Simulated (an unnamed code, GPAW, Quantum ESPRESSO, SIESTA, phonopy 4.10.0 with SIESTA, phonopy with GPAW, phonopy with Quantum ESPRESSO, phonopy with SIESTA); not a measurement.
# KAl (Pm-3m): bases and programs for finite displacements, part 2 of 2

How far do programs and bases agree on the phonons of KAl (Pm-3m)?

Quantum ESPRESSO 7.5; DFT PBEsol, scalar-relativistic, plane waves, PseudoDojo norm-conserving pseudopotentials (first level; the others are named where they enter).

So far, highest frequency (cm⁻¹): step 5 (force constants by phonopy, Quantum ESPRESSO PBEsol (own cell)) 167; step 8 (force constants by phonopy, GPAW LDA (own cell)) 175.

The structure was built from a prototype and need not be the compound's stable phase.

### Step 10. Relaxing the cell, SIESTA PBEsol TZP

A level has its own equilibrium cell, which is sought here; levels that aren't relaxed below take the first one's cell. Strictly confined atomic orbitals (TZP) keep the basis small; forces then carry an error of the basis and a ripple from the real-space grid.

This step: DFT PBEsol, numerical atomic orbitals (TZP), PseudoDojo norm-conserving pseudopotentials converted to PSML (SIESTA 5.4.2).

File relax.py:

```python
import os
import numpy as np
from ase.io import read, write
from ase.units import Rydberg
from ase.calculators.siesta import Siesta
from ase.calculators.siesta.parameters import Species
from ase.constraints import FixSymmetry
from ase.optimize import BFGS
from ase.filters import FrechetCellFilter

def calculator(label):
    return Siesta(label='siesta', directory=label, command='mpirun -n 4 siesta < PREFIX.fdf > PREFIX.out', xc='PBEsol', basis_set='TZP',
                  energy_shift=0.005 * Rydberg, mesh_cutoff=800 * Rydberg, spin='non-polarized', pseudo_path=os.path.abspath('pseudo'), symlink_pseudos=True,
                  species=[Species(symbol=e, basis_set='TZP', pseudopotential=e + '.psml') for e in ['Al', 'K']],
                  fdf_arguments={'kgrid.MonkhorstPack': ['10 0 0 0.0', '0 10 0 0.0', '0 0 10 0.0'], 'SCF.DM.Tolerance': 1e-6, 'MaxSCFIterations': 200, 'SCF.MustConverge': True,
                                 'ElectronicTemperature': '0.1 eV', 'SCF.Mixer.Weight': 0.2, 'SCF.Mixer.History': 8, 'Diag.ParallelOverK': True,
                                 'Grid.CellSampling': ['0.5 0.5 0.0', '0.5 0.0 0.5', '0.0 0.5 0.5']})

atoms = read('POSCAR')
atoms.set_constraint(FixSymmetry(atoms, symprec=1e-3))
atoms.calc = calculator('relax')
opt = BFGS(FrechetCellFilter(atoms), trajectory='relax.traj')
if not opt.run(fmax=0.002, steps=80):
    raise RuntimeError('relaxation not converged')
print('cell', atoms.cell.cellpar().round(4), 'volume per atom', round(atoms.get_volume() / len(atoms), 4))
```

File POSCAR:

```
Al K 
 1.0000000000000000
     4.0406184000000014    0.0000000000000000    0.0000000000000000
     0.0000000000000000    4.0406184000000014    0.0000000000000000
     0.0000000000000000    0.0000000000000000    4.0406184000000014
 Al  K  
   1   1
Direct
  0.0000000000000000  0.0000000000000000  0.0000000000000000
  0.5000000000000000  0.5000000000000000  0.5000000000000000
```

On the command line:

```bash
python relax.py
```

Relaxation path:

```csv
step,energy less that of the first step (eV),volume (Å³)
1,0.0000,65.97
2,-0.0015,66.24
3,-0.0102,69.51
4,-0.0102,69.73
```

```csv
"conventional cell, symmetrised",before,after,change
a (Å),4.041,4.116,+1.9 %
b (Å),4.041,4.116,+1.9 %
c (Å),4.041,4.116,+1.9 %
volume (Å³/atom),32.98,34.86,+5.7 %
```

The relaxed structure:

```
CELL_PARAMETERS angstrom
4.11589 0.00000 0.00000
0.00000 4.11589 0.00000
0.00000 0.00000 4.11589
ATOMIC_POSITIONS crystal
Al 0.00000 0.00000 0.00000
K 0.50000 0.50000 0.50000
```

Numbers from this step:

```
volume per atom : 34.86 Å³
```

Its volume is 5.7 % above that of the first level, more than one functional should allow: the basis or the potentials of one of the two are at fault.

### Step 11. Displaced cells, SIESTA PBEsol TZP (own cell)

File forces.py:

```python
import os
import numpy as np
from ase.io import read, write
from ase.units import Rydberg
from ase.calculators.siesta import Siesta
from ase.calculators.siesta.parameters import Species
from glob import glob

def calculator(label):
    return Siesta(label='siesta', directory=label, command='mpirun -n 4 siesta < PREFIX.fdf > PREFIX.out', xc='PBEsol', basis_set='TZP',
                  energy_shift=0.005 * Rydberg, mesh_cutoff=800 * Rydberg, spin='non-polarized', pseudo_path=os.path.abspath('pseudo'), symlink_pseudos=True,
                  species=[Species(symbol=e, basis_set='TZP', pseudopotential=e + '.psml') for e in ['Al', 'K']],
                  fdf_arguments={'kgrid.MonkhorstPack': ['4 0 0 0.0', '0 4 0 0.0', '0 0 4 0.0'], 'SCF.DM.Tolerance': 1e-6, 'MaxSCFIterations': 200, 'SCF.MustConverge': True,
                                 'ElectronicTemperature': '0.1 eV', 'SCF.Mixer.Weight': 0.2, 'SCF.Mixer.History': 8, 'Diag.ParallelOverK': True,
                                 'Grid.CellSampling': ['0.5 0.5 0.0', '0.5 0.0 0.5', '0.0 0.5 0.5']})

forces = []
for name in sorted(glob('POSCAR-*')):
    atoms = read(name, format='vasp')
    atoms.calc = calculator(name.replace('POSCAR', 'disp'))
    forces.append(atoms.get_forces())
    print(name, 'energy', round(atoms.get_potential_energy(), 6), 'eV  largest force', round(float(abs(forces[-1]).max()), 5), 'eV/A', flush=True)
np.save('forces.npy', np.array(forces))
```

File POSCAR:

```
Al K 
 1.0000000000000000
     4.1158932000000021    0.0000000000000000    0.0000000000000000
     0.0000000000000000    4.1158932000000021    0.0000000000000000
     0.0000000000000000    0.0000000000000000    4.1158932000000021
 Al  K  
   1   1
Direct
  0.0000000000000000  0.0000000000000000  0.0000000000000000
  0.5000000000000000  0.5000000000000000  0.5000000000000000
```

File displace.py:

```python
import phonopy
from phonopy.interface.calculator import read_crystal_structure, write_supercells_with_displacements

cell, info = read_crystal_structure('POSCAR', interface_mode='vasp')
ph = phonopy.Phonopy(cell, supercell_matrix=[2, 2, 2], primitive_matrix='P')
ph.generate_displacements(distance=0.01)
write_supercells_with_displacements('vasp', ph.supercell, ph.supercells_with_displacements)
ph.save('phonopy_disp.yaml')
print(len(ph.supercells_with_displacements), 'displaced supercells of', len(ph.supercell), 'atoms')
```

On the command line:

```bash
python displace.py
python forces.py
```

Worked out from the results:

- net force left over, by displaced cell: 1.00e-5, 7.00e-5 eV/Å

The largest force components lie between 0.0097 and 0.021 eV/Å.

### Step 12. From forces to phonons, SIESTA PBEsol TZP (own cell)

File phonons.py:

```python
import numpy as np
import phonopy

ph = phonopy.load('phonopy_disp.yaml', produce_fc=False, is_nac=False)
f = np.load('forces.npy')
ph.forces = f - f.mean(axis=1, keepdims=True)
ph.produce_force_constants()
ph.symmetrize_force_constants()
ph.run_mesh([2, 2, 2], is_gamma_center=True)
for q, w, x in zip(ph.mesh.qpoints, ph.mesh.weights, ph.mesh.frequencies):
    print('q', np.round(q, 4), 'weight', w, 'THz', np.round(x, 3))
ph.run_mesh([15, 15, 15], is_gamma_center=True)
ph.run_thermal_properties(temperatures=[100, 300], cutoff_frequency=0.05)
for t, F, S, C in zip(*ph.thermal_properties.thermal_properties):
    print(f'T {t:.0f} K  F {F:.3f} kJ/mol  S {S:.3f} J/K/mol  Cv {C:.3f} J/K/mol')
```

On the command line:

```bash
python phonons.py
```

Numbers from this step:

| Property | Result |
| --- | --- |
| share of modes beyond 3i cm⁻¹ on the dense interpolated mesh | 0.2186 |
| lowest frequency on the path | -93.42 cm⁻¹ |
| highest optical zone-centre mode (no LO-TO term) | 169.6 cm⁻¹ |
| lowest optical zone-centre mode | 169.6 cm⁻¹ |
| lowest mode on the q mesh (acoustic ones at the zone centre apart) | -93.42 cm⁻¹ |

No LO-TO term; unit eigenvectors of the mass-weighted matrix. Modes at Γ, with each element's share of the kinetic energy:

```csv
mode,frequency (cm⁻¹),symmetry,Al %,K %
1,0.0,T1u,41,59
2,0.0,T1u,41,59
3,0.0,T1u,41,59
4,169.6,T1u,59,41
5,169.6,T1u,59,41
6,169.6,T1u,59,41
```

Frequencies (cm⁻¹) at each irreducible wavevector; negative means imaginary. Frequencies by wavevector:

```csv
q (fractions),star,mode 1,mode 2,mode 3,mode 4,mode 5,mode 6
0 0 0,1,0,0,0,169.6,169.6,169.6
-0.5 0 0,3,-43.3,108.2,108.2,129.7,136.6,136.6
-0.5 -0.5 0,3,-93.42,-93.42,103.4,141.9,161.5,161.5
-0.5 -0.5 -0.5,1,-34.65,-34.65,-34.65,135.5,135.5,135.5
```

The thermal lines of the log leave the imaginary modes out and are not taken as results.

The highest mode goes from 167.3 cm⁻¹ in the first level to 169.6 cm⁻¹, in a cell 5.7 % larger.

### Step 13. The two compared: Quantum ESPRESSO PBEsol PseudoDojo 66 (own cell) and SIESTA PBEsol TZP (own cell)

Modes are paired by rank here, not by symmetry.

Numbers from this step:

```
root-mean-square difference             : 11.01 cm⁻¹
largest difference                      : 26.43 cm⁻¹
root-mean-square difference on the path : 11.2 cm⁻¹
largest difference on the path          : 62 cm⁻¹
```

The 12 of 21 modes that differ most. Frequencies side by side:

```csv
q (reciprocal lattice),mode,Quantum ESPRESSO PBEsol PseudoDojo 66 (own cell) (cm⁻¹),SIESTA PBEsol TZP (own cell) (cm⁻¹)
0 0 0,4,167.3,169.6
0 0 0,5,167.3,169.6
0 0 0,6,167.3,169.6
-0.5 0 0,1,-57.91,-43.3
-0.5 -0.5 0,1,-100.4,-93.42
-0.5 -0.5 0,2,-100.4,-93.42
-0.5 -0.5 0,4,144.5,141.9
-0.5 -0.5 0,5,154.6,161.5
-0.5 -0.5 0,6,154.6,161.5
-0.5 -0.5 -0.5,1,-61.08,-34.65
-0.5 -0.5 -0.5,2,-61.08,-34.65
-0.5 -0.5 -0.5,3,-61.08,-34.65
```

Lines: Quantum ESPRESSO PBEsol PseudoDojo 66 (own cell). Phonon branches along the path, in cm⁻¹:

```csv
point,branch 1,branch 2,branch 3,branch 4,branch 5,branch 6
Γ,0,0,0,167,167,167
halfway,-12,66,66,144,158,158
X,-58,108,108,128,137,137
halfway,-87,39,106,136,141,152
M,-100,-100,104,144,155,155
halfway,-60,85,86,118,151,158
Γ,0,0,0,167,167,167
halfway,26,26,71,130,146,146
R,-61,-61,-61,133,133,133
halfway,-87,43,91,119,136,153
X,-58,108,108,128,137,137
R,-61,-61,-61,133,133,133
halfway,-85,-85,93,119,146,146
M,-100,-100,104,144,155,155
```

The same for SIESTA PBEsol TZP (own cell):

```csv
point,branch 1,branch 2,branch 3,branch 4,branch 5,branch 6
Γ,0,0,0,170,170,170
X,-43,108,108,130,137,137
M,-93,-93,103,142,162,162
Γ,0,0,0,170,170,170
R,-35,-35,-35,136,136,136
X,-43,108,108,130,137,137
R,-35,-35,-35,136,136,136
M,-93,-93,103,142,162,162
```

Differences on the mesh leave out the acoustic modes at Γ and count each listed wavevector once.

The largest difference on the solved modes is 26.4 cm⁻¹, 16 % of the first level's highest frequency, between 61i and 35i cm⁻¹ as paired by rank; along the path, away from Γ and branch by branch, the interpolated bands part by up to 62 cm⁻¹.

### Step 14. The ladder

Results are set side by side.

No LO-TO term in any row. Ladder, by row:

```csv
level,volume (Å³/atom),highest (cm⁻¹),mean of the real modes (cm⁻¹),"deepest imaginary point, path included (cm⁻¹; 0: none)",zero-point energy (eV/cell),supercell
Quantum ESPRESSO PBEsol PseudoDojo 66 (own cell),32.98,167.3,119.9,-100.4,–,2x2x2
GPAW LDA 600 (own cell),31.16,174.6,125.3,-101.3,–,2x2x2
SIESTA PBEsol TZP (own cell),34.86,169.6,121.3,-93.4,–,2x2x2
```

The highest mode spans 167.3 to 174.6 cm⁻¹ over the rows.

### Step 15. What came out

```json
{
 "space group after relaxation": "Pm-3m",
 "highest optical zone-centre mode (no LO-TO term) (first level)": "167.3 cm⁻¹",
 "lowest mode on the q mesh (acoustic ones at the zone centre apart) (first level)": "-100.4 cm⁻¹",
 "highest frequency, Quantum ESPRESSO PBEsol PseudoDojo 66 (own cell)": "167.3 cm⁻¹",
 "highest frequency, GPAW LDA 600 (own cell)": "174.6 cm⁻¹",
 "highest frequency, SIESTA PBEsol TZP (own cell)": "169.6 cm⁻¹"
}
```

Each in its own relaxed cell, GPAW LDA 600 misses Quantum ESPRESSO PBEsol PseudoDojo 66 by 3.2 %, and SIESTA PBEsol TZP, the farthest, misses it by 6.6 % of its highest frequency (root mean square). With Quantum ESPRESSO PBEsol, KAl is unstable, with a mode at 100i cm⁻¹, and its spectrum reaches 167 cm⁻¹. GPAW LDA 600 (own cell) and SIESTA PBEsol TZP (own cell) stand 6.2 % apart by the same measure. Imaginary modes count as negative numbers here; near zero a small change of the force constants moves a frequency far, so these shares overstate differences in soft modes and another measure could rank the levels otherwise. Where modes are paired by rank, a crossing of modes can hide larger changes than these shares show. These are harmonic frequencies at zero temperature: anharmonic shifts and linewidths and thermal expansion are left out. In a metal the frequencies hang on the k mesh and the smearing, most of all near Kohn anomalies. The unnamed code's run uses PAW files made for PBE under another functional. The q mesh stands for a supercell only 8.1 Å across, so branches between the solved wavevectors are rough. The structure is a hypothetical one, built on a prototype. The electrons are smeared by 0.1 eV in the forces, which acts like an electron temperature; in a metal or semimetal, modes can move by several per cent with it and with the k mesh.

[Host names and launcher messages were left out of these logs when they were recorded.]

[Logs are printed without paths, hosts, clocks, repeated set-up lines and the standing remarks that a program may print on its own settings, such as how far it seeks lower states.]

[Hosts, paths, dates, database ids (printed as entryN), source tags and the programs' standing remarks are cut or masked in the printed files.]
